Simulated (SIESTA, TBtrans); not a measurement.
# 2,7-naphthalenedithiolate between adatoms on two Al(111) faces, 3 x 3 cell: electron transport

Aim: how much does the transmission of 2,7-naphthalenedithiolate between adatoms on two Al(111) faces, 3 x 3 cell hang on the level of theory, and what does each level cost? The current runs along the third cell vector; the first and last atoms are layers of the leads.

Program: SIESTA 5.4.2 and TBtrans 5.4.2. Level of theory: PBE, numerical atomic orbitals (DZP), PseudoDojo norm-conserving files converted to PSML; other levels are named step by step, in the first sound run; inputs show where later runs differ. Results are calculated unless marked as measured.

### 1. The structure

The cell holds 92 atoms: 74 Al, 2 S, 6 H and 10 C. Cell: a = 8.570 Å, b = 8.570 Å, c = 30.171 Å, α = 90.0°, β = 90.0°, γ = 60.0°. Regions: left electrode layer, 27 atoms (27 Al); scattering region, 38 atoms (20 Al, 2 S, 6 H and 10 C); right electrode layer, 27 atoms (27 Al). The structure's axis is c.

### 2. The electrode

The half-infinite leads enter through self-energies, which come from the Hamiltonian of one bulk principal layer. This run also gives the lead's Fermi level, to which the junction is matched.

ELEC.fdf

```
SystemLabel ELEC
NumberOfAtoms 27
NumberOfSpecies 4
%block ChemicalSpeciesLabel
  1 13 Al
  2 16 S
  3 1 H
  4 6 C
%endblock ChemicalSpeciesLabel
LatticeConstant 1.0 Ang
%block LatticeVectors
  8.570134 0.000000 0.000000
  4.285067 7.421954 0.000000
  0.000000 0.000000 6.997485
%endblock LatticeVectors
AtomicCoordinatesFormat Ang
%block AtomicCoordinatesAndAtomicSpecies
  0.000000 0.000000 1.166248 1
  1.428356 2.473985 1.166248 1
  2.856711 4.947969 1.166248 1
  2.856711 0.000000 1.166248 1
  4.285067 2.473985 1.166248 1
  5.713423 4.947969 1.166248 1
  5.713423 0.000000 1.166248 1
  7.141778 2.473985 1.166248 1
  8.570134 4.947969 1.166248 1
  1.428356 0.824662 3.498743 1
  2.856711 3.298646 3.498743 1
  4.285067 5.772631 3.498743 1
  4.285067 0.824662 3.498743 1
  5.713423 3.298646 3.498743 1
  7.141778 5.772631 3.498743 1
  7.141778 0.824662 3.498743 1
  8.570134 3.298646 3.498743 1
  9.998490 5.772631 3.498743 1
  2.856711 1.649323 5.831238 1
  4.285067 4.123308 5.831238 1
  5.713423 6.597292 5.831238 1
  5.713423 1.649323 5.831238 1
  7.141778 4.123308 5.831238 1
  8.570134 6.597292 5.831238 1
  8.570134 1.649323 5.831238 1
  9.998490 4.123308 5.831238 1
  11.426846 6.597292 5.831238 1
%endblock AtomicCoordinatesAndAtomicSpecies
XC.Functional GGA
XC.Authors PBE
PAO.BasisSize DZP
PAO.EnergyShift 0.01 Ry
PAO.SplitNorm 0.15
Mesh.Cutoff 250 Ry
ElectronicTemperature 300 K
Spin non-polarized
MaxSCFIterations 200
SCF.MustConverge true
SCF.DM.Tolerance 0.0001
SCF.H.Tolerance 0.001 eV
SCF.Mixer.Method Pulay
SCF.Mixer.Weight 0.05
SCF.Mixer.History 10
WriteMullikenPop 1
%block kgrid.MonkhorstPack
  4 0 0 0.0
  0 4 0 0.0
  0 0 14 0.0
%endblock kgrid.MonkhorstPack
Diag.ParallelOverK true
TS.HS.Save true
TS.DE.Save true
```

Command:

```
$ OMP_NUM_THREADS=1 mpirun -n 4 siesta ELEC.fdf > dzp.lead.out
```

What it wrote:

```text
[set-up: chosen lines alone; mixer, timer, moment and ruler lines and repeats of a warning are left out throughout]
                           *  WELCOME TO SIESTA  *
reinit: Reading from file ELEC.fdf
reinit: System Label: ELEC
%block PAO.Basis                 # Define Basis set
# WARNING: This information might be incomplete!
Al                    2                    # Species label, number of l-shells
 n=3   0   2                         # n, l, Nzeta
   6.130      4.449
   1.000      1.000
 n=3   1   2 P   1                   # n, l, Nzeta, Polarization, NzetaPol
   7.969      5.883
   1.000      1.000
S                     2                    # Species label, number of l-shells
 n=3   0   2                         # n, l, Nzeta
   4.449      3.085
   1.000      1.000
 n=3   1   2 P   1                   # n, l, Nzeta, Polarization, NzetaPol
   5.501      3.851
   1.000      1.000
H                     1                    # Species label, number of l-shells
 n=1   0   2 P   1                   # n, l, Nzeta, Polarization, NzetaPol
   5.233      3.529
   1.000      1.000
C                     2                    # Species label, number of l-shells
 n=2   0   2                         # n, l, Nzeta
   4.484      3.048
   1.000      1.000
 n=2   1   2 P   1                   # n, l, Nzeta, Polarization, NzetaPol
   5.436      3.692
   1.000      1.000
%endblock PAO.Basis
siesta: System type = bulk
initatomlists: Number of atoms, orbitals, and projectors:     27   351   486
redata: Spin configuration                          = none
redata: Mesh Cutoff                                 =   250.0000 Ry
redata: Max. number of SCF Iter                     =      200
Total number of electrons:    81.000000
siesta: k-grid: Number of k-points = 124
Attempting to read DM from file... Failed...
InitMesh: MESH = 72 x 72 x 72 = 373248
InitMesh: Mesh cutoff (required, used) =   250.000   260.094 Ry
[...]
iscf     Eharris(eV)        E_KS(eV)     FreeEng(eV)     dDmax    Ef(eV) dHmax(eV)
   scf:    1    -1623.557224    -1700.601497    -1700.622582  1.646963 -4.659080  0.067453
   scf:    2    -1700.607585    -1700.604543    -1700.625588  0.001815 -4.660932  0.063900
   scf:    3    -1700.657862    -1700.631832    -1700.652139  0.031137 -4.695074  0.000674
   scf:    4    -1700.631819    -1700.631825    -1700.652141  0.000165 -4.694970  0.000379
   scf:    5    -1700.631820    -1700.631823    -1700.652142  0.000047 -4.695110  0.000053
SCF Convergence by DM+H criterion
max |DM_out - DM_in|         :     0.0000470320
max |H_out - H_in|      (eV) :     0.0000531692
SCF cycle converged after 5 iterations
[...]
siesta: E_KS(eV) =            -1700.6318
[...]
Max    0.000020    constrained
[...]
siesta: Final energy (eV):
siesta:  Band Struct. =    -738.589939
siesta:       Kinetic =     623.698105
siesta:       Hartree =       2.572968
siesta:         Edftu =       0.000000
siesta:       Eso     =       0.000000
siesta:    Ext. field =       0.000000
siesta:         Exch. =    -678.905535
siesta:         Corr. =    -116.845313
siesta:     Bulk bias =       0.000000
siesta:   Exch.-corr. =    -795.750847
siesta:  Ion-electron =    -570.476854
siesta:       Ion-ion =    -960.675194
siesta:       Ekinion =       0.000000
siesta: D3 dispersion =       0.000000
siesta:         Total =   -1700.631823
siesta:         Fermi =      -4.695110
[...]
WARNING: BASIS_ENTHALPY and BASIS_HARRIS_ENTHALPY files are deprecated. They will be removed in future releases.
[...]
Mulliken Atomic Populations:
Atom #   charge [q] valence [e]  Species
     1     0.000001    2.999999  Al
     2    -0.000001    3.000001  Al
     3    -0.000001    3.000001  Al
     4     0.000002    2.999998  Al
     5    -0.000000    3.000000  Al
     6    -0.000001    3.000001  Al
     7     0.000002    2.999998  Al
     8    -0.000001    3.000001  Al
     9     0.000000    3.000000  Al
    10     0.000000    3.000000  Al
    11    -0.000001    3.000001  Al
    12     0.000000    3.000000  Al
    13     0.000001    2.999999  Al
    14    -0.000001    3.000001  Al
    15     0.000000    3.000000  Al
    16     0.000001    2.999999  Al
    17    -0.000001    3.000001  Al
    18     0.000001    2.999999  Al
    19     0.000000    3.000000  Al
    20    -0.000002    3.000002  Al
    21    -0.000000    3.000000  Al
    22     0.000000    3.000000  Al
    23    -0.000001    3.000001  Al
    24     0.000002    2.999998  Al
    25     0.000000    3.000000  Al
    26    -0.000001    3.000001  Al
    27     0.000000    3.000000  Al
--------------------
 Total    -0.000000
[...]
Job completed
Job completed
```

Elapsed: 54 s, on 4 MPI ranks of Arm Neoverse V2, shared host; peak memory 1.5 GiB.

Numbers from this step:

```yaml
free_energy: -1700.6521 eV
fermi_energy: -4.695 eV
orbitals: 351
largest_coupling_past_the_next_principal_layer: 1.08e-7 eV
```

SIESTA lists orbital radii in bohr. The longest on the lead's atoms, 7.97 bohr, is 4.22 Å, so two such orbitals overlap up to 8.43 Å; the nearest atoms of layers two apart are 9.47 Å apart. The projectors of the pseudopotentials let the Hamiltonian reach a little farther than the overlap.

The open system couples each principal layer to its neighbours alone. The stored Hamiltonian's elements past the next layer are 1.1e-7 eV at most, small enough to leave out.

### 3. The junction at zero bias, case PBE, DZP

This step: PBE, numerical atomic orbitals (DZP), PseudoDojo norm-conserving files converted to PSML; periodic run of the junction (SIESTA 5.4.2).

The junction runs as a periodic cell, and its Hamiltonian is saved for the transmission.

DEV.fdf

```
SystemLabel DEV
NumberOfAtoms 92
NumberOfSpecies 4
%block ChemicalSpeciesLabel
  1 13 Al
  2 16 S
  3 1 H
  4 6 C
%endblock ChemicalSpeciesLabel
LatticeConstant 1.0 Ang
%block LatticeVectors
  8.570134 0.000000 0.000000
  4.285067 7.421954 0.000000
  0.000000 0.000000 30.171009
%endblock LatticeVectors
AtomicCoordinatesFormat Ang
%block AtomicCoordinatesAndAtomicSpecies
  0.000000 0.000000 1.166248 1
  1.428356 2.473985 1.166248 1
  2.856711 4.947969 1.166248 1
  2.856711 0.000000 1.166248 1
  4.285067 2.473985 1.166248 1
  5.713423 4.947969 1.166248 1
  5.713423 0.000000 1.166248 1
  7.141778 2.473985 1.166248 1
  8.570134 4.947969 1.166248 1
  1.428356 0.824662 3.498743 1
  2.856711 3.298646 3.498743 1
  4.285067 5.772631 3.498743 1
  4.285067 0.824662 3.498743 1
  5.713423 3.298646 3.498743 1
  7.141778 5.772631 3.498743 1
  7.141778 0.824662 3.498743 1
  8.570134 3.298646 3.498743 1
  9.998490 5.772631 3.498743 1
  2.856711 1.649323 5.831238 1
  4.285067 4.123308 5.831238 1
  5.713423 6.597292 5.831238 1
  5.713423 1.649323 5.831238 1
  7.141778 4.123308 5.831238 1
  8.570134 6.597292 5.831238 1
  8.570134 1.649323 5.831238 1
  9.998490 4.123308 5.831238 1
  11.426846 6.597292 5.831238 1
  4.285067 2.473985 7.930483 1
  6.281854 2.078037 8.764681 2
  8.731311 3.488959 9.385494 3
[... 56 atom lines left out ...]
  5.713423 1.649323 29.004762 1
  7.141778 4.123308 29.004762 1
  8.570134 6.597292 29.004762 1
  8.570134 1.649323 29.004762 1
  9.998490 4.123308 29.004762 1
  11.426846 6.597292 29.004762 1
%endblock AtomicCoordinatesAndAtomicSpecies
XC.Functional GGA
XC.Authors PBE
PAO.BasisSize DZP
PAO.EnergyShift 0.01 Ry
PAO.SplitNorm 0.15
Mesh.Cutoff 250 Ry
ElectronicTemperature 300 K
Spin non-polarized
MaxSCFIterations 200
SCF.MustConverge true
SCF.DM.Tolerance 0.0001
SCF.H.Tolerance 0.001 eV
SCF.Mixer.Method Pulay
SCF.Mixer.Weight 0.05
SCF.Mixer.History 10
WriteMullikenPop 1
%block kgrid.MonkhorstPack
  4 0 0 0.0
  0 4 0 0.0
  0 0 2 0.0
%endblock kgrid.MonkhorstPack
%block TS.Elecs
  Left
  Right
%endblock TS.Elecs
%block TS.Elec.Left
  HS ELEC.TSHS
  DM-init bulk
  chemical-potential Left
  semi-inf-direction -A3
  electrode-position 1
  bulk true
  Eta 0.0001 eV
  Out-of-core false
  tbt.Out-of-core false
%endblock TS.Elec.Left
%block TS.Elec.Right
  HS ELEC.TSHS
  DM-init bulk
  chemical-potential Right
  semi-inf-direction +A3
  electrode-position end -1
  bulk true
  Eta 0.0001 eV
  Out-of-core false
  tbt.Out-of-core false
%endblock TS.Elec.Right
%block TS.ChemPots
  Left
  Right
%endblock TS.ChemPots
%block TS.ChemPot.Left
  mu V/2
  contour.eq
    begin
      C-Left
      T-Left
    end
%endblock TS.ChemPot.Left
%block TS.Contour.C-Left
  part circle
  from -40.0 eV + V/2 to -10 kT + V/2
  points 25
  method g-legendre
%endblock TS.Contour.C-Left
%block TS.Contour.T-Left
  part tail
  from prev to inf
  points 10
  method g-fermi
%endblock TS.Contour.T-Left
%block TS.ChemPot.Right
  mu -V/2
  contour.eq
    begin
      C-Right
      T-Right
    end
%endblock TS.ChemPot.Right
%block TS.Contour.C-Right
  part circle
  from -40.0 eV - V/2 to -10 kT - V/2
  points 25
  method g-legendre
%endblock TS.Contour.C-Right
%block TS.Contour.T-Right
  part tail
  from prev to inf
  points 10
  method g-fermi
%endblock TS.Contour.T-Right
TS.Elecs.Neglect.Principal true
TS.Contours.Eq.Pole 2.5 eV
%block TS.Contours.nEq
  neq
%endblock TS.Contours.nEq
%block TS.Contour.nEq.neq
  part line
  from -|V|/2 - 5 kT to |V|/2 + 5 kT
  delta 0.02 eV
  method mid-rule
%endblock TS.Contour.nEq.neq
SaveElectrostaticPotential true
DM.UseSaveDM true
SolutionMethod diagon
TS.HS.Save true
```

Command:

```
$ OMP_NUM_THREADS=1 mpirun -n 4 siesta DEV.fdf > dzp.scf0.out
```

What it wrote:

```text
[set-up: chosen lines alone; mixer, timer, moment and ruler lines and repeats of a warning are left out throughout]
                           *  WELCOME TO SIESTA  *
reinit: Reading from file DEV.fdf
reinit: System Label: DEV
# WARNING: This information might be incomplete!
siesta: System type = bulk
initatomlists: Number of atoms, orbitals, and projectors:     92  1148  1478
redata: Spin configuration                          = none
redata: Mesh Cutoff                                 =   250.0000 Ry
redata: Max. number of SCF Iter                     =      200
Total number of electrons:   280.000000
siesta: k-grid: Number of k-points = 23
Attempting to read DM from file... Failed...
InitMesh: MESH = 72 x 72 x 288 = 1492992
InitMesh: Mesh cutoff (required, used) =   250.000   251.830 Ry
[...]
iscf     Eharris(eV)        E_KS(eV)     FreeEng(eV)     dDmax    Ef(eV) dHmax(eV)
   scf:    1    -6749.383711    -6964.651065    -6964.717179  1.924844 -4.575577  9.873064
   scf:    2    -6845.348206    -6944.870944    -6944.967756  0.075289 -4.447929 20.155276
   scf:    3    -6980.800392    -6979.348480    -6979.418307  0.057132 -4.510330  4.597573
   scf:    4    -6978.197142    -6979.713691    -6979.783160  0.024845 -4.487044  5.663180
   scf:    5    -6981.125248    -6981.145183    -6981.214960  0.025506 -4.467799  4.755263
   scf:    6    -6981.696009    -6981.429045    -6981.499424  0.005951 -4.467029  4.339974
   scf:    7    -6983.061921    -6982.535580    -6982.610471  0.037147 -4.475283  1.270931
   scf:    8    -6982.688752    -6982.670608    -6982.745804  0.019292 -4.472700  0.681135
   scf:    9    -6982.682021    -6982.677970    -6982.753270  0.004424 -4.467548  0.725766
   scf:   10    -6982.747917    -6982.723485    -6982.799101  0.008531 -4.447231  0.175911
   scf:   11    -6982.737093    -6982.731520    -6982.807013  0.003264 -4.438239  0.070356
   scf:   12    -6982.732463    -6982.732179    -6982.807670  0.001469 -4.435874  0.083595
   scf:   13    -6982.733195    -6982.732783    -6982.808273  0.000510 -4.436454  0.033424
   scf:   14    -6982.733474    -6982.733146    -6982.808641  0.000616 -4.436228  0.015352
   scf:   15    -6982.733587    -6982.733377    -6982.808879  0.000681 -4.436088  0.008504
   scf:   16    -6982.733482    -6982.733431    -6982.808933  0.000248 -4.436243  0.005804
   scf:   17    -6982.733512    -6982.733473    -6982.808973  0.000276 -4.436368  0.005371
   scf:   18    -6982.733510    -6982.733492    -6982.808991  0.000197 -4.436394  0.003352
   scf:   19    -6982.733500    -6982.733496    -6982.808999  0.000115 -4.436349  0.002708
   scf:   20    -6982.733496    -6982.733496    -6982.809004  0.000117 -4.436383  0.001577
   scf:   21    -6982.733492    -6982.733494    -6982.809006  0.000054 -4.436441  0.001548
   scf:   22    -6982.733490    -6982.733492    -6982.809007  0.000053 -4.436533  0.001004
   scf:   23    -6982.733492    -6982.733492    -6982.809008  0.000039 -4.436547  0.000793
SCF Convergence by DM+H criterion
max |DM_out - DM_in|         :     0.0000387105
max |H_out - H_in|      (eV) :     0.0007926882
SCF cycle converged after 23 iterations
[...]
siesta: E_KS(eV) =            -6982.7335
[...]
Max    1.710949    constrained
[...]
[... cut ...]
[...]
siesta: Final energy (eV):
siesta:  Band Struct. =   -2673.664819
siesta:       Kinetic =    3096.174352
siesta:       Hartree =    8090.583518
siesta:         Edftu =       0.000000
siesta:       Eso     =       0.000000
siesta:    Ext. field =       0.000000
siesta:         Exch. =   -2590.205468
siesta:         Corr. =    -383.103052
siesta:     Bulk bias =       0.000000
siesta:   Exch.-corr. =   -2973.308520
siesta:  Ion-electron =  -18917.924884
siesta:       Ion-ion =    3721.742040
siesta:       Ekinion =       0.000000
siesta: D3 dispersion =       0.000000
siesta:         Total =   -6982.733492
siesta:         Fermi =      -4.436547
[...]
WARNING: BASIS_ENTHALPY and BASIS_HARRIS_ENTHALPY files are deprecated. They will be removed in future releases.
[...]
dhscf: Vacuum level (max, mean) =   -0.470676   -0.616685 eV
[...]
Job completed
Job completed
```

It took 15 min on 4 MPI ranks; peak memory 2.4 GiB.

Numbers from this step:

```
free energy  : -6982.8090 eV
Fermi energy : -4.437 eV
orbitals     : 1148
lead step    : 0.3429 eV
```

This run is periodic; the leads' self-energies come in only at the next step. Counted from each run's Fermi level, the end layer's on-site energies lie 0.34 eV from those of the bulk electrode, which is much: features of T(E) can be displaced by as much. The largest force on an atom between the electrode layers is 1.8 eV/Å, so this geometry lies well off its minimum at this level.

(Part 1 of 2 ends here.)

[Logs are printed without paths, hosts, clocks, repeated set-up lines and the standing remarks that a program may print on its own settings, such as how far it seeks lower states.]

[Hosts, paths, dates, database ids (printed as entryN), source tags and the programs' standing remarks are cut or masked in the printed files.]

[The hand estimate by Mott's formula is printed only where it lies within 25 % of the full integral.]
